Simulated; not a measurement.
Records of electronic-structure calculations.

### Simulated STM of Pt(111)-(2x2)-Br, fcc site

The cell holds 17 atoms: 16 Pt and 1 Br. Its edges and angles: a = 5.544 Å, b = 5.544 Å, c = 25.852 Å, α = 90.0°, β = 90.0°, γ = 60.0°. Vacuum lies along c.

```yaml
method: plane-wave DFT, PBE, built-in PAW; Tersoff-Hamann images (and 1 further level or step)
program: unnamed code
settings_of_one_run: cutoff 420 eV, 12×12×1 k-mesh, Fermi-Dirac occupations, smearing width 0.05 eV, surface Pt(111)-(2x2)-Br, fcc site, biases (-0.3, -1, -2, 0.3, 1, 2) V, heights (3.5) Å, PAW set soft 2
cost: 4 runs, 4 min in all on 4 threads of Intel Xeon Platinum 8488C (Sapphire Rapids), shared host (the runs of this entry)
notes: This run has no spin polarisation although its electron count is odd. The program’s warnings: xc potential rough in thin density. The in-plane cell was held at the value typed in, not relaxed. Spin-orbit coupling is left out, which matters for the bands of elements this heavy.
work_function: 5.03 eV
filled_states_sample_bias_minus_0p3_v_setpoint_the_mean_density_at_3p5_a: corrugation 1.1 Å, highest over Br
filled_states_sample_bias_minus_1_v_setpoint_the_mean_density_at_3p5_a: corrugation 1.1 Å, highest over Br
filled_states_sample_bias_minus_2_v_setpoint_the_mean_density_at_3p5_a: corrugation 1.1 Å, highest over Br
empty_states_sample_bias_plus_0p3_v_setpoint_the_mean_density_at_3p5_a: corrugation 1.1 Å, highest over Br
empty_states_sample_bias_plus_1_v_setpoint_the_mean_density_at_3p5_a: corrugation 1.3 Å, highest over Br
empty_states_sample_bias_plus_2_v_setpoint_the_mean_density_at_3p5_a: corrugation 1.1 Å, highest over Br
```

The bright spots lie over Br in the filled states and over Br in the empty states, with corrugations from 1.1 to 1.3 Å. Between 3 and 5 Å the density falls as exp(−2κz) with κ from 1.10 to 1.37 Å⁻¹, so the current drops by a factor of 9.1 to 16 per ångström.

[Logs are printed without paths, hosts, clocks, repeated set-up lines and the standing remarks that a program may print on its own settings, such as how far it seeks lower states.]

[Hosts, paths, dates, database ids (printed as entryN), source tags and the programs' standing remarks are cut or masked in the printed files.]
